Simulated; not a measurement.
# Collinear magnetic orders of MnCl2 monolayer

A self-consistent run ends on one state, which hangs on the start. Several orders of MnCl2 monolayer are therefore started and their energies compared.

Program: an electronic-structure code. Level of theory: PBE with U = 4 eV on Mn d; plane-wave spin-polarised DFT, collinear, PAW, self-consistent single point; PAW set soft_1. Results are calculated unless marked as measured.

### 1. Set-up

The cell holds 3 atoms: 1 Mn and 2 Cl. Its edges and angles: a = 3.686 Å, b = 3.686 Å, c = 17.912 Å, α = 90.0°, β = 90.0°, γ = 120.0°. It derives from MnCl2. one layer cut from the bulk crystal, unrelaxed, 15 A of vacuum. Vacuum lies along c.

Coordinates:

```cif
data_structure
_symmetry_space_group_name_H-M 'P 1'
_symmetry_Int_Tables_number 1
_cell_length_a 3.6860
_cell_length_b 3.6860
_cell_length_c 17.9117
_cell_angle_alpha 90.000
_cell_angle_beta 90.000
_cell_angle_gamma 120.000
_cell_volume 210.75
loop_
_atom_site_label
_atom_site_type_symbol
_atom_site_fract_x
_atom_site_fract_y
_atom_site_fract_z
_atom_site_occupancy
Mn1 Mn 0.00000 0.00000 0.50000 1
Cl2 Cl 0.66667 0.33333 0.58128 1
Cl3 Cl 0.33333 0.66667 0.41872 1
```

### 2. Run 1 (ferro +)

The density is converged from the given moments; the state reached depends on that start.

All moments start parallel, the simplest order.

input.yaml

```yaml
crystal:
  lattice:
    - [3.686, 0.0, 0.0]
    - [-1.843, 3.19217, 0.0]
    - [0.0, 0.0, 17.911667]
  atoms:
    - { symbol: Mn, position: [0.0, 0.0, 0.5], spin: 4.5 }
    - { symbol: Cl, position: [0.666667, 0.333333, 0.581278] }
    - { symbol: Cl, position: [0.333333, 0.666667, 0.418722] }
magnetization:
  spin_polarized: true
kpoints:
  mp_grid: { grid: [8, 8, 1] }
hamiltonian:
  xc: pbe
  hubbard:
    sites: [{ species: Mn, l: d, u_eff: 4.0 }]
    projectors: ortho-atomic
  pseudopotentials: { kind: paw, paw: { folder: soft_1 } }
scf:
  occupations: { method: fermi_dirac, width: 0.05 }
checkpoint:
  write: ground.run
  compress: false
  write_wavefunctions: false
  write_every: 100000
output:
  write_density: true
  write_potential: true
  elf: true
  volumetric_format: npy
```

Launch:

```sh
> dft run input.yaml --threads 4 --pin off --max-ram 8192MiB --backend cpu --events-out ev --progress --plain --runs-dir out
```

Numbers of over 12 decimals in the logs are rounded to 6 here.

What it wrote:

```text
Warning: the atoms were moved onto the symmetric positions of the space group found under crystal.symmetry.tolerance 1.0e-5 (fractional; no operation is sought that the atoms, as they stand in a round, miss by more than twice it, and no atom is moved by as much as it), and the run uses the moved positions. Before a round's move an operation carried an atom to 3.69e-6 Å from where it should land, the largest such dist [...]
Engine: dft, aarch64-unknown-linux-gnu
Pseudopotentials: kind: paw
Pseudopotential: Mn, paw, valence charge 15, recommended cutoff 420 eV (normal), soft_1/Mn.paw
Pseudopotential: Cl, paw, valence charge 7, recommended cutoff 420 eV (normal), soft_1/Cl.paw
Functional definition: PBE
  parameter kappa = 0.804
  parameter beta = 0.066725
  exchange = pbe_x(kappa = kappa, mu = beta*pi^2/3)
  correlation = pbe_c(beta = beta)
Crystal: 3 atoms, lattice volume = 210.755 Å³
Basis set: ecut = 420 eV, 4115 PW (Γ)
Bands: 21, of which v1, the nominal top of the filled ones, is band 15 counted from 1 (14 counted from 0)
Symmetry: 12 space group operations
Space group: P-3m1 (ITA 164), of the structure as read, at distance tolerance 6.0e-5 Å
Magnetic group: BNS 164.85 (UNI 1315), of the structure as read, at distance tolerance 6.0e-5 Å
k-points: 10 of 64
Non-local potential: Mn, projectors of the file, l = 0: 3, l = 1: 2, l = 2: 3, l = 3: 1
Non-local potential: Cl, projectors of the file, l = 0: 2, l = 1: 2, l = 2: 1
PAW form: soft (Blöchl's): semilocal exchange-correlation on the pseudo side does not see the compensation charge
PAW one-centre angular grid: Mn, 590 points (default); XC on 64 Gauss nodes
PAW one-centre angular grid: Cl, 110 points (default); XC on 64 Gauss nodes
Initial density: superposition of atomic densities (neutral atoms: chi_scale 0, normalization atom)
Starting moments: Σ|m| = 4.5 μB on 1 of 3 sites
Initial wavefunctions: pseudopotential atomic-orbital guess
Functional: x = pbe(κ = 0.804, μ = 0.219515), c = pbe(β = 0.066725)
SCF iter   1: F=—  HF=-6060.198350 eV  |F-HF|=—  |Δ(HF+E_count)|=         —  Δρ=1.83e-2 (↑1.83e-2 ↓1.33e-2)  dr2=9.23e-1  dr2_m=2.98e-1  M=5.000 μB ∫|m|=5.000 μB  β_m=1.00  ethr=3.10e-3  ⟨swp⟩=9.6  Hψ=2721  notcnv=0
preconditioner: auto → none  [insulator: Δε(μ)=3.883 eV  Ē_g=11.278 eV  σ=0.050 eV  W_gap=1.00  n_scr=10 (ndim 8)  ℏωp=11.7 eV  f_vac=0.654  D(μ)=0.00/eV (n_scr^D=0)  ε∞_Penn≈2.1]
SCF iter   2: F=—  HF=-6060.202001 eV  |F-HF|=—  |Δ(HF+E_count)|=   3.65e-3  Δρ=5.67e-3 (↑5.48e-3 ↓5.67e-3)  dr2=2.05e-1  dr2_m=7.33e-4  M=5.000 μB ∫|m|=5.000 μB  β_m=1.00  ethr=3.10e-3  ⟨swp⟩=2.6  Hψ=892  notcnv=0  defer=28
SCF iter   3: F=—  HF=-6060.345725 eV  |F-HF|=—  |Δ(HF+E_count)|=   1.44e-1  Δρ=2.45e-3 (↑2.12e-3 ↓2.45e-3)  dr2=2.42e-2  dr2_m=1.40e-4  M=5.000 μB ∫|m|=5.000 μB  β_m=1.00  ethr=7.05e-4  ⟨swp⟩=2.0  Hψ=675  notcnv=0  defer=32
SCF iter   4: F=—  HF=-6060.424704 eV  |F-HF|=—  |Δ(HF+E_count)|=   7.90e-2  Δρ=1.05e-3 (↑1.05e-3 ↓1.05e-3)  dr2=4.89e-3  dr2_m=2.60e-5  M=5.000 μB ∫|m|=5.001 μB  β_m=1.00  ethr=8.36e-5  ⟨swp⟩=2.5  Hψ=716  notcnv=0  defer=32
SCF iter   5: F=—  HF=-6060.458496 eV  |F-HF|=—  |Δ(HF+E_count)|=   3.38e-2  Δρ=1.83e-4 (↑1.83e-4 ↓1.14e-4)  dr2=1.09e-4  dr2_m=9.83e-6  M=5.000 μB ∫|m|=5.001 μB  β_m=1.00  ethr=1.69e-5  ⟨swp⟩=2.2  Hψ=714  notcnv=0  defer=32
SCF iter   6: F=—  HF=-6060.474323 eV  |F-HF|=—  |Δ(HF+E_count)|=   1.58e-2  Δρ=9.70e-5 (↑9.70e-5 ↓6.90e-5)  dr2=1.80e-5  dr2_m=5.66e-6  M=5.000 μB ∫|m|=5.001 μB  β_m=0.30  ethr=3.76e-7  ⟨swp⟩=2.0  Hψ=675  notcnv=0  defer=32
Mixer restart at iter 6: flushing history
spin-set hold released at iteration 6 (site moments contracting): the magnetisation degrees of freedom join the quasi-Newton model from the next iteration; the mixer history was flushed
SCF iter   7: F=—  HF=-6060.482293 eV  |F-HF|=—  |Δ(HF+E_count)|=   7.97e-3  Δρ=8.21e-5 (↑8.21e-5 ↓7.55e-5)  dr2=1.37e-5  dr2_m=7.50e-6  M=5.000 μB ∫|m|=5.001 μB  β_m=0.65  ethr=6.20e-8  ⟨swp⟩=2.5  Hψ=788  notcnv=0  defer=32
SCF iter   8: F=—  HF=-6060.490100 eV  |F-HF|=—  |Δ(HF+E_count)|=   7.81e-3  Δρ=9.68e-5 (↑9.68e-5 ↓2.81e-5)  dr2=2.30e-5  dr2_m=5.77e-6  M=5.000 μB ∫|m|=5.001 μB  β_m=0.58  ethr=4.72e-8  ⟨swp⟩=3.0  Hψ=728  notcnv=0  defer=32
SCF iter   9: F=—  HF=-6060.490096 eV  |F-HF|=—  |Δ(HF+E_count)|=   4.12e-6  Δρ=4.21e-5 (↑2.62e-5 ↓4.21e-5)  dr2=1.10e-5  dr2_m=6.97e-7  M=5.000 μB ∫|m|=5.001 μB  β_m=0.49  ethr=4.72e-8  ⟨swp⟩=2.2  Hψ=695  notcnv=0  defer=32
SCF iter  10: F=—  HF=-6060.490093 eV  |F-HF|=—  |Δ(HF+E_count)|=   2.79e-6  Δρ=1.54e-5 (↑1.43e-5 ↓1.54e-5)  dr2=4.47e-8  dr2_m=4.18e-7  M=5.000 μB ∫|m|=5.001 μB  β_m=0.66  ethr=3.45e-10  ⟨swp⟩=8.4  Hψ=2196  notcnv=0
SCF iter  11: F=-6060.490093 eV  HF=-6060.490093 eV  |F-HF|=5.44e-8  |Δ(HF+E_count)|=   1.99e-7  Δρ=6.19e-6 (↑6.19e-6 ↓3.46e-6)  dr2=6.01e-8  dr2_m=3.68e-8  M=5.000 μB ∫|m|=5.001 μB  ethr=1.54e-10  ⟨swp⟩=3.1  Hψ=1106  notcnv=0
SCF 1 converged in 11 iterations: F = -6060.490093 eV  dr2 = 6.01e-8
  greatest PAW one-centre occupation: 1.000 electrons in one spin orbital (limit 2), on the Mn atom at site 0 (counted from 0), in its partial waves of l = 1
WARN: The output density's exchange-correlation potential varies sharply where the density is thin. Do not read a vacuum level from v_tot or v_xc, or from such a field of the output density. On a cell that repeats whose density bears no net charge and no dipole along the vacuum's axis use v_es (v_loc + v_h of the components); under efield.dipole_correction with no amplitude use v_es + v_field, which holds any externa [...]
SCF converged after 11 iterations
Magnetization: 5.0000 μB (17.0000 up, 12.0000 down)
Absolute magnetization: 5.0007 μB (∫|ρ↑−ρ↓|, with the PAW one-centre terms)
Spin contamination: 0.0074 ħ² per cell (⟨S²⟩ above its minimum at these occupations)
Per-site moments (μB) at R_I (Å): [(4.521752, 1.063602), (0.060479, 1.063602), (0.060479, 1.063602)]
Free energy (F): -6060.490093 eV
Harris-Foulkes:  -6060.490093 eV  (|F-HF|=5.44e-8)
Internal energy: -6060.490093 eV  (E = F + TS)
E sigma→0 (E₀):  -6060.490093 eV
Fermi energy:    -1.648570 eV
--- Per-component energies (eV) ---
  E_band       = -642.158148
  E_kinetic    = 615.687636
  E_local      = -15001.692173  (includes V_loc(G=0)·N_el)
  E_nonlocal   = 531.281484
  E_hartree    = 6976.888633
  E_xc         = -320.515071
  E_vxc        = -367.628590  (∫ρ·V_xc dr)
  E_hubbard    = 0.461807  (on-site DFT+U / exact-exchange correction)
  E_vhub       = -9.533247  (the Hubbard potential's part of the band-sum identity)
  E_paw        = -2651.611052  (= ΣΔE_a)
  E_vpaw       = -364.048452  (= ΣTr[D̂ρ^β])
  E_aug_tail   = 0.000310  (compensation charges beyond the density's cutoff)
  E_ewald      = 3789.008334
  E_smearing   = -0.000000  (= −TS)
  E_closure    = -0.000000  (closes the sum)
  Σ components = -6060.490093   (vs F -6060.490093, Δ=0.00e0)
--- Band table (eV; the first three rows and the last of 20) ---
  k-point 0 ↑: bands = [... 11 lower, -6.1409, -5.0760, -4.6968, -4.6968, -3.6717, -3.6717, 0.7143, 2.3477, ... 2 higher]
  k-point 1 ↑: bands = [... 11 lower, -6.2869, -4.9993, -4.9488, -4.7662, -4.0435, -3.7305, 1.1782, 2.8983, ... 2 higher]
  k-point 2 ↑: bands = [... 11 lower, -6.5775, -5.5002, -5.1330, -5.0224, -4.3183, -3.8009, 1.9436, 3.2504, ... 2 higher]
  k-point 9 ↓: bands = [... 11 lower, -5.2845, 0.9195, 1.1937, 1.2104, 1.4481, 1.5433, 3.7090, 4.7676, ... 2 higher]
Occupation matrices written to <dir>
```

The job ended after 3.7 s (4 threads of Arm Neoverse V1, shared host; peak memory 0.5 GiB; 11 s of CPU time).

Site moment by atom:

```csv
atom,site moment (μB)
Mn1,4.52
Cl2,0.06
Cl3,0.06
```

The run ends ferromagnetic, with moments up to 4.52 μB.

Spin density in the ca plane at fractional y = 0.000, with atoms of Mn within 0.2 Å of it.

Values in units of 1e0 e/Å³, 5 rows by 16 columns, each cell a mean:
```
0.0 0.0 0.0 0.0 0.0 0.0 0.0 0.9 1.5 0.0 0.0 0.0 0.0 0.0 0.0 0.0
0.0 0.0 0.0 0.0 0.0 0.0 0.0 0.0 0.1 0.0 0.0 0.0 0.0 0.0 0.0 0.0
0.0 0.0 0.0 0.0 0.0 0.0 0.0 0.0 0.0 0.0 0.0 0.0 0.0 0.0 0.0 0.0
0.0 0.0 0.0 0.0 0.0 0.0 0.0 0.1 0.1 0.0 0.0 0.0 0.0 0.0 0.0 0.0
0.0 0.0 0.0 0.0 0.0 0.0 0.0 1.5 2.5 0.0 0.0 0.0 0.0 0.0 0.0 0.0
```
Columns run along c (17.9 Å), rows up along a (3.7 Å). Atoms in or near the plane, at fractional coordinates: Mn at (0.50, 0.00).

Valence density in the ca plane at fractional y = 0.000, with atoms of Mn within 0.2 Å of it. It is the smooth field of the valence electrons, not physical close to the nuclei.

Ten steps, logarithmic in the rise over the least value, from '0' (0 e/Å³) to '9' (24 e/Å³), each cell a mean:
```
00000000000000000001489620000000000000000000
00000000000000000001244310000000000000000000
00000000000000000011111111100000000000000000
00000000000000000111100111110000000000000000
00000000000000000121100112110000000000000000
00000000000000000111100111100000000000000000
00000000000000000001122111000000000000000000
00000000000000000001367410000000000000000000
00000000000000000001499720000000000000000000
```
Columns run along c (17.9 Å), rows up along a (3.7 Å). Atoms in or near the plane, at fractional coordinates: Mn at (0.50, 0.00).

ELF in the ca plane at fractional y = 0.000, with atoms of Mn within 0.2 Å of it. It is the smooth field of the valence electrons, not physical close to the nuclei.

Values, 5 rows by 16 columns, each cell a mean:
```
0.00 0.00 0.00 0.00 0.00 0.01 0.09 0.30 0.39 0.10 0.02 0.00 0.00 0.00 0.00 0.00
0.00 0.00 0.00 0.00 0.01 0.17 0.55 0.28 0.21 0.56 0.24 0.01 0.00 0.00 0.00 0.00
0.00 0.00 0.00 0.00 0.01 0.29 0.73 0.43 0.32 0.75 0.39 0.03 0.00 0.00 0.00 0.00
0.00 0.00 0.00 0.00 0.00 0.11 0.41 0.23 0.20 0.42 0.16 0.01 0.00 0.00 0.00 0.00
0.00 0.00 0.00 0.00 0.00 0.01 0.05 0.37 0.47 0.07 0.01 0.00 0.00 0.00 0.00 0.00
```
Columns run along c (17.9 Å), rows up along a (3.7 Å). Atoms in or near the plane, at fractional coordinates: Mn at (0.50, 0.00).

### 3. Run 2 (antiferro q=(0,1/2,0) +−)

Wavevectors q are in fractions of the reciprocal vectors of the first cell as typed.

Opposed moments come next; the k mesh has the same density, so that energies compare.

To compare like with like, the orbital state of the lowest run so far is carried over.

The cell is doubled to 6 atoms to hold this order.

input.yaml

```yaml
crystal:
  lattice:
    - [3.686, 0.0, 0.0]
    - [-3.686, 6.38434, 0.0]
    - [0.0, 0.0, 17.911667]
  atoms:
    - { symbol: Mn, position: [0.0, 0.0, 0.5], spin: 4.5 }
    - { symbol: Mn, position: [0.0, 0.5, 0.5], spin: -4.5 }
    - { symbol: Cl, position: [0.666667, 0.1666665, 0.581278] }
    - { symbol: Cl, position: [0.666667, 0.6666665, 0.581278] }
    - { symbol: Cl, position: [0.333333, 0.3333335, 0.418722] }
    - { symbol: Cl, position: [0.333333, 0.8333335, 0.418722] }
magnetization:
  spin_polarized: true
kpoints:
  mp_grid: { grid: [8, 4, 1] }
hamiltonian:
  xc: pbe
  hubbard:
    occupation_matrices:
      a0_more:
        matrix:
          - [0.998, 0.0, 0.0, 0.0, 0.0]
          - [0.0, 0.9973, 0.0, 0.0, 0.0005]
          - [0.0, 0.0, 0.9973, 0.0005, 0.0]
          - [0.0, 0.0, 0.0005, 0.9977, 0.0]
          - [0.0, 0.0005, 0.0, 0.0, 0.9977]
      a0_less:
        matrix:
          - [0.0185, 0.0, 0.0, 0.0, 0.0]
          - [0.0, 0.0642, 0.0, 0.0, -0.0343]
          - [0.0, 0.0, 0.0642, -0.0343, 0.0]
          - [0.0, 0.0, -0.0343, 0.0457, 0.0]
          - [0.0, -0.0343, 0.0, 0.0, 0.0457]
    sites:
      - { site: 0, l: d, u_eff: 4.0, starting_ns: [{ spin: up, occupation_matrix: a0_more }, { spin: down, occupation_matrix: a0_less }] }
      - { site: 1, l: d, u_eff: 4.0, starting_ns: [{ spin: up, occupation_matrix: a0_less }, { spin: down, occupation_matrix: a0_more }] }
    projectors: ortho-atomic
  pseudopotentials: { kind: paw, paw: { folder: soft_1 } }
scf:
  occupations: { method: fermi_dirac, width: 0.05 }
  lower_state_search: "off"
checkpoint:
  write: ground.run
  compress: false
  write_wavefunctions: false
  write_every: 100000
```

What it wrote:

```text
[...]
Crystal: 6 atoms, lattice volume = 421.509 Å³
Basis set: ecut = 420 eV, 8255 PW (Γ)
Bands: 41, of which v1, the nominal top of the filled ones, is band 29 counted from 1 (28 counted from 0)
Symmetry: 4 space group operations
[...]
k-points: 13 of 32
[...]
Starting moments: Σ|m| = 9 μB on 2 of 6 sites
Starting magnetic order: antiferromagnet; a translation exchanges its spin sublattices: spin-degenerate at every k-point
[...]
SCF iter   1: F=—  HF=-12120.472728 eV  |F-HF|=—  |Δ(HF+E_count)|=         —  Δρ=1.59e-2 (↑1.59e-2 ↓1.59e-2)  dr2=1.84e0  dr2_m=5.81e-1  M=0.000 μB ∫|m|=9.764 μB  β_m=1.00  ethr=3.10e-3  ⟨swp⟩=11.3  Hψ=3001  notcnv=0  defer=4
[...]
spin=Collinear: Resta preconditioning applied to the charge; magnetization (m = ρ↑ − ρ↓) channel mixes plain (no charge-response kernel on spin).
SCF iter   2: F=—  HF=-12120.501468 eV  |F-HF|=—  |Δ(HF+E_count)|=   2.87e-2  Δρ=6.06e-3 (↑6.06e-3 ↓6.06e-3)  dr2=5.84e-1  dr2_m=1.54e-3  M=0.000 μB ∫|m|=9.787 μB  β_m=1.00  ethr=3.10e-3  ⟨swp⟩=3.0  Hψ=1077  notcnv=0  defer=62
[...]
SCF iter  11: F=-12120.985448 eV  HF=-12120.985448 eV  |F-HF|=7.06e-10  |Δ(HF+E_count)|=   1.03e-7  Δρ=2.21e-7 (↑2.21e-7 ↓2.21e-7)  dr2=6.24e-10  dr2_m=2.82e-11  M=0.000 μB ∫|m|=9.804 μB  ethr=4.63e-11  ⟨swp⟩=3.0  Hψ=1164  notcnv=0
SCF 1 converged in 11 iterations: F = -12120.985448 eV  dr2 = 6.24e-10
[...]
SCF converged after 11 iterations
Magnetization: 0.0000 μB (29.0000 up, 29.0000 down)
Absolute magnetization: 9.8060 μB (∫|ρ↑−ρ↓|, with the PAW one-centre terms)
[...]
Per-site moments (μB) at R_I (Å): [(4.516209, 1.063601), (-4.516209, 1.063601), (0.019421, 1.063601), (-0.019421, 1.063601), (-0.019421, 1.063601), (0.019421, 1.063601)]
Free energy (F): -12120.985448 eV
[...]
Internal energy: -12120.985448 eV  (E = F + TS)
E sigma→0 (E₀):  -12120.985448 eV
Fermi energy:    -1.588099 eV
[...]
--- Specified on-site occupations, and those of the state reported ---
  electrons in the specified blocks: 10.4526 specified, 10.4579 found
  site 1 (l=d) ↑: largest change of an orbital's occupation 0.0018; electrons 0.2383 specified, 0.2398 found; spectral distance 0.0011
  site 0 (l=d) ↓: largest change of an orbital's occupation 0.0018; electrons 0.2383 specified, 0.2398 found; spectral distance 0.0011
[...]
Occupation matrices written to <dir>
```

It took 4.6 s on 4 threads; peak memory 0.94 GiB; 18 s of CPU time.

Site moment by atom:

```csv
atom,site moment (μB)
Mn1,4.52
Mn2,-4.52
Cl3,0.02
Cl4,-0.02
Cl5,-0.02
Cl6,0.02
```

The run ends antiferromagnetic, with moments up to 4.52 μB, 0.877 meV an atom below the first run in free energy.

### 4. Order 3, typed as ferro +

A self-consistent run from these starting moments shows which magnetic state they lead to.

The same order again, its shells started from the orbital state of the lowest run.

input.yaml

```yaml
crystal:
  lattice:
    - [3.686, 0.0, 0.0]
    - [-1.843, 3.19217, 0.0]
    - [0.0, 0.0, 17.911667]
  atoms:
    - { symbol: Mn, position: [0.0, 0.0, 0.5], spin: 4.5 }
    - { symbol: Cl, position: [0.666667, 0.333333, 0.581278] }
    - { symbol: Cl, position: [0.333333, 0.666667, 0.418722] }
magnetization:
  spin_polarized: true
kpoints:
  mp_grid: { grid: [8, 8, 1] }
hamiltonian:
  xc: pbe
  hubbard:
    occupation_matrices:
      a0_more:
        matrix:
          - [0.998, 0.0, -0.0001, 0.0, 0.0]
          - [0.0, 0.9969, 0.0, 0.0, 0.0004]
          - [-0.0001, 0.0, 0.9971, 0.0005, 0.0]
          - [0.0, 0.0, 0.0005, 0.9977, 0.0]
          - [0.0, 0.0004, 0.0, 0.0, 0.9978]
      a0_less:
        matrix:
          - [0.019, 0.0, 0.0004, -0.0001, 0.0]
          - [0.0, 0.066, 0.0, 0.0, -0.0341]
          - [0.0004, 0.0, 0.0644, -0.0339, 0.0]
          - [-0.0001, 0.0, -0.0339, 0.0453, 0.0]
          - [0.0, -0.0341, 0.0, 0.0, 0.0452]
    sites:
      - { site: 0, l: d, u_eff: 4.0, starting_ns: [{ spin: up, occupation_matrix: a0_more }, { spin: down, occupation_matrix: a0_less }] }
    projectors: ortho-atomic
  pseudopotentials: { kind: paw, paw: { folder: soft_1 } }
scf:
  occupations: { method: fermi_dirac, width: 0.05 }
  lower_state_search: "off"
checkpoint:
  write: ground.run
  compress: false
  write_wavefunctions: false
  write_every: 100000
```

What it wrote:

```text
[...]
Per-site moments (μB) at R_I (Å): [(4.521747, 1.063602), (0.060485, 1.063602), (0.060485, 1.063602)]
Free energy (F): -6060.490093 eV
[...]
Internal energy: -6060.490093 eV  (E = F + TS)
E sigma→0 (E₀):  -6060.490093 eV
Fermi energy:    -1.648644 eV
[...]
--- Specified on-site occupations, and those of the state reported ---
  electrons in the specified blocks: 5.2274 specified, 5.2284 found
[...]
Occupation matrices written to <dir>
[key lines of the parts left out:]
SCF converged after 12 iterations
Magnetization: 5.0000 μB (17.0000 up, 12.0000 down)
```

It took 3.6 s on 4 threads; peak memory 0.54 GiB; 12 s of CPU time.

Site moment by atom:

```csv
atom,site moment (μB)
Mn1,4.52
Cl2,0.06
Cl3,0.06
```

The run ends ferromagnetic, with moments up to 4.52 μB.

It ends on the same state as the earlier run of this order.

### 5. The states side by side

Lowest of the starts tried; no proof of the ground state. Ranking, by row:

```csv
typed order,final state,order kept,energy over the lowest (meV an atom),energy (meV a magnetic atom),largest moment (μB),net moment (μB a cell),atoms
"antiferro q=(0,1/2,0) +-",antiferromagnetic,yes,0,0,4.516,0,6
ferro +,ferromagnetic,yes,0.877,2.631,4.522,5,3
```

### 6. Summary of results

| Property | Result |
| --- | --- |
| lowest state found | antiferromagnetic (typed antiferro q=(0,1/2,0) +−) |
| largest site moment in that state | 4.52 μB |
| net moment a cell in that state | 0 μB |
| next state | ferromagnetic, 2.63 meV a magnetic atom higher |

Of the runs that finished, the antiferromagnetic state from the start «antiferro q=(0,1/2,0) +−» lies lowest, with moments up to 4.52 μB, 2.6 meV a magnetic atom below the next, a ferromagnetic state. The moments on Mn change by no more than 1 % between the orders, so they keep their size. A coupling run on the lowest state with moments reads a negative rotation (-0.97 meV a cell at q = (0.38, -0.38, 0.00) of its cell, a point of a coarse mesh), so another order, collinear or not, may lie lower; for orders in the ranking the self-consistent energies outweigh this reading.

To bear in mind: Only 2 distinct collinear end states were compared; further patterns, canted and longer-period orders are not in the ranking. The program's own search for lower states was off in the run that this rests on.

[Logs and program files are shortened in this print: banners, set-up blocks, solver, clock and traceback lines can be left out without a mark of their own.]

[Logs are printed without paths, hosts, clocks, repeated set-up lines and the standing remarks that a program may print on its own settings, such as how far it seeks lower states.]

[Hosts, paths, dates, database ids (printed as entryN), source tags and the programs' standing remarks are cut or masked in the printed files.]

[Where a cell is said to come from a database of computed structures, the database is the Materials Project.]
